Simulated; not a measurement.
# Au(100) / 2 layers V(100) / Au(100): conductance against the span of the density's k-mesh, part 2 of 2

A convergence study of Au(100) / 2 layers V(100) / Au(100) over the span of the density's k-mesh.

unnamed code; plane-wave DFT, PBE, PAW files; ballistic transport by layer matching (Landauer), zero bias.

So far, junction conductance per cell (G₀): step 4 (rung 3) 0.499; step 5 (k-mesh 10×10×2) 0.500. Also lead conductance per cell (G₀): step 4 0.940; step 5 0.935.

### 6. Rung 5

This rung of a ladder sets the span of the density's k-mesh to 40 Å.

input.yaml

```yaml
crystal:
  lattice:
    - [2.8837582304, 0.0, 0.0]
    - [0.0, 2.8837582304, 0.0]
    - [0.0, 0.0, 19.6448778934]
  atoms:
    - { symbol: Au, position: [0.0, 0.0, 0.0518996608] }
    - { symbol: Au, position: [0.5, 0.5, 0.1556989825] }
    - { symbol: Au, position: [0.0, 0.0, 0.2594983042] }
    - { symbol: Au, position: [0.5, 0.5, 0.3632976259] }
    - { symbol: V, position: [0.0, 0.0, 0.4575986434] }
    - { symbol: V, position: [0.5, 0.5, 0.5424013566] }
    - { symbol: Au, position: [0.0, 0.0, 0.6367023741] }
    - { symbol: Au, position: [0.5, 0.5, 0.7405016958] }
    - { symbol: Au, position: [0.0, 0.0, 0.8443010175] }
    - { symbol: Au, position: [0.5, 0.5, 0.9481003392] }
kpoints:
  mp_grid: { grid: [14, 14, 3] }
hamiltonian:
  xc: pbe
scf:
  occupations: { method: fermi_dirac, width: 0.1 }
output:
  transmission:
    leads: [[0, 1]]
    kmesh: [16, 16]
    e_range: [-0.27, 0.27]
    de: 0.036
```

On the command line:

```sh
$ dft run input.yaml --threads 4 --pin off --max-ram 8192MiB --backend cpu --events-out ev --progress --plain --runs-dir out
```

Numbers of over 12 decimals in the logs are rounded to 6 here.

Output:

```text
[...]
Crystal: 10 atoms, lattice volume = 163.368 Å³
Basis set: ecut = 420 eV, 3173 PW (Γ)
Bands: 107, of which v1, the nominal top of the filled ones, is band 89 counted from 1 (88 counted from 0)
Symmetry: 16 space group operations
[...]
k-points: 72 of 588
[...]
--- Transmission ---
  basis      : 69 plane waves across, 29 finite elements along
  points     : 45, standing for a mesh of 16 x 16
[...]
filled         : 12.0 meV under the level at which it is neutral
    channels       : 9.414062e-1 a spin
[...]
slowest decay  : 0.1354 /Å at (0.5000, 0.2500)
  junction   : crystal 0 to crystal 0, 0.70 to 18.30 Å
    transmission   : 5.227118e-1 a spin
[...]
resistance     : 9.9797e-4 Ω µm² beyond half of each lead's own
[key lines of the parts left out:]
SCF converged after 9 iterations
Free energy (F): -111019.066944 eV
Fermi energy:    20.194476 eV
```

The job ended after 43 s (4 threads of Arm Neoverse V1, shared host; peak memory 1.2 GiB).

This step gave:

* free energy: -111019.0669 eV
* energy at zero smearing: -111018.9390 eV
* Fermi energy: 20.19 eV
* step of the lead's potential: 12.2 meV
* estimated errors of the lead's conductance: 0, 8.6, 0.2 % (band edges, k-mesh, distance from neutral)
* lead conductance per cell: 0.9354 G₀
* junction conductance per cell: 0.5003 G₀
* estimated errors of the junction's conductance: 0.3, 0, 17, 9, 0.3 % (energy step, band edges, k-mesh, leads' steps, distance from neutral)
* area resistance that the stack adds (contact term taken off, spin by spin): 0.9980 fΩ m²

Per spin. Transmission, zone mean against energy, zero at the Fermi level:

```tsv
energy (eV)	transmission, zone mean
-0.270	0.471
-0.234	0.456
-0.198	0.435
-0.162	0.399
-0.126	0.388
-0.090	0.423
-0.054	0.462
-0.018	0.521
0.018	0.523
0.054	0.485
0.090	0.456
0.126	0.441
0.162	0.451
0.198	0.468
0.234	0.456
0.270	0.446
```

The conductance of the junction is 4.7e14 S/m², 0.088 % over the 4.7e14 S/m² of the last finished run, within the error estimates, leads' steps apart, of 17 and 17 %.

### 7. Rung 6

This rung of a ladder sets the span of the density's k-mesh to 60 Å.

input.yaml, as its differences from that of step 6:

```diff
@@ -17,3 +17,3 @@
 kpoints:
-  mp_grid: { grid: [14, 14, 3] }
+  mp_grid: { grid: [21, 21, 4] }
 hamiltonian:
```

Output:

```text
[...]
Crystal: 10 atoms, lattice volume = 163.368 Å³
Basis set: ecut = 420 eV, 3173 PW (Γ)
Bands: 107, of which v1, the nominal top of the filled ones, is band 89 counted from 1 (88 counted from 0)
Symmetry: 16 space group operations
[...]
k-points: 198 of 1764
[...]
--- Transmission ---
  basis      : 69 plane waves across, 29 finite elements along
  points     : 45, standing for a mesh of 16 x 16
[...]
filled         : 16.4 meV over the level at which it is neutral
    channels       : 9.414062e-1 a spin
[...]
slowest decay  : 0.1183 /Å at (0.5000, 0.2500)
  junction   : crystal 0 to crystal 0, 0.70 to 18.30 Å
    transmission   : 5.240184e-1 a spin
[...]
resistance     : 9.9954e-4 Ω µm² beyond half of each lead's own
[key lines of the parts left out:]
SCF converged after 9 iterations
Free energy (F): -111019.064594 eV
Fermi energy:    20.212624 eV
```

Wall time 78 s (4 threads); peak memory 2.2 GiB.

This step gave:

| Quantity | Value |
| --- | --- |
| free energy | -111019.0646 eV |
| energy at zero smearing | -111018.9343 eV |
| Fermi energy | 20.21 eV |
| step of the lead's potential | 11.8 meV |
| ballistic conductance of the lead | 8.75e14 S/m² |
| estimated errors of the lead's conductance | 0, 8.9, 0.2 % (band edges, k-mesh, distance from neutral) |
| lead conductance per cell | 0.9395 G₀ |
| conductance of the junction | 4.67e14 S/m² |
| junction conductance per cell | 0.5011 G₀ |
| estimated errors of the junction's conductance | 0.3, 0, 17.1, 8.5, 1.2 % (energy step, band edges, k-mesh, leads' steps, distance from neutral) |
| area resistance that the stack adds (contact term taken off, spin by spin) | 0.9995 fΩ m² |

The conductance of the junction is 4.7e14 S/m², 0.16 % over the 4.7e14 S/m² of the last finished run, within the error estimates, leads' steps apart, of 17 and 17 %.

### 8. All levels side by side

Times are for 4 threads of Arm Neoverse V1, shared host. The runs compared:

```tsv
no.	rung (Å)	conductance of the junction (S/m²)	area resistance that the stack adds (contact term taken off, spin by spin) (fΩ m²)	time	memory (GiB)
1	18	4.65e14	1.008	26 s	0.66
2	27	4.66e14	0.9991	35 s	0.92
3	40	4.66e14	0.9980	43 s	1.2
4	60	4.67e14	0.9995	78 s	2.2
```

The runs together. Transmission, zone mean against energy, zero at the Fermi level:

```tsv
energy (eV)	18	27	40	60
-0.270	0.469	0.474	0.471	0.471
-0.234	0.455	0.458	0.456	0.456
-0.198	0.434	0.437	0.435	0.435
-0.162	0.389	0.398	0.399	0.399
-0.126	0.397	0.386	0.388	0.394
-0.090	0.427	0.420	0.423	0.426
-0.054	0.462	0.459	0.462	0.463
-0.018	0.520	0.518	0.521	0.522
0.018	0.528	0.523	0.523	0.524
0.054	0.457	0.473	0.485	0.487
0.090	0.460	0.456	0.456	0.456
0.126	0.432	0.442	0.441	0.440
0.162	0.433	0.428	0.451	0.442
0.198	0.487	0.469	0.468	0.473
0.234	0.443	0.459	0.456	0.455
0.270	0.426	0.451	0.446	0.443
```

### 9. Summary of results

| Property | Result |
| --- | --- |
| conductance, span of the density's k-mesh 18 | 0.4650×10¹⁵ S/m² |
| conductance, span of the density's k-mesh 27 | 0.4657×10¹⁵ S/m² |
| conductance, span of the density's k-mesh 40 | 0.4661×10¹⁵ S/m² |
| conductance, span of the density's k-mesh 60 | 0.4668×10¹⁵ S/m² |

In words: Over the ladder the conductance spans 5.2 %. Distance from the last rung (60, 78 s): 8: 4.9 % in 26 s; 12: 1.8 % in 26 s; 18: 0.39 % in 26 s; 27: 0.25 % in 35 s; 40: 0.16 % in 43 s. From 12 on, every rung lies within 2 % of the last, at 34 % of its time. That rung is coarser than advised, so other results of it aren't to be trusted. The area resistance, a difference of two terms and so more sensitive, spans 0.998 to 1.01 fΩ m² over the rungs at advised settings. The last rung is a reference, not a proven limit, and errors from the settings that all rungs share don't show in this ladder. Spin-orbit coupling is left out, which matters for Au. Among the rungs at advised settings, a lead's potential steps by up to 42 meV from period to period, which the log calls too much, so longer leads could move the result. Among the rungs at advised settings, the program's error estimate for the conductance, leads' steps apart, is near 17 %. Among the rungs at advised settings, the program's estimate of the error from the leads' steps alone runs to 31 %. V(100) is compressed by 4.7 % in plane to fit Au(100), at its own atomic volume.

[Logs are printed without paths, hosts, clocks, repeated set-up lines and the standing remarks that a program may print on its own settings, such as how far it seeks lower states.]

[Hosts, paths, dates, database ids (printed as entryN), source tags and the programs' standing remarks are cut or masked in the printed files.]
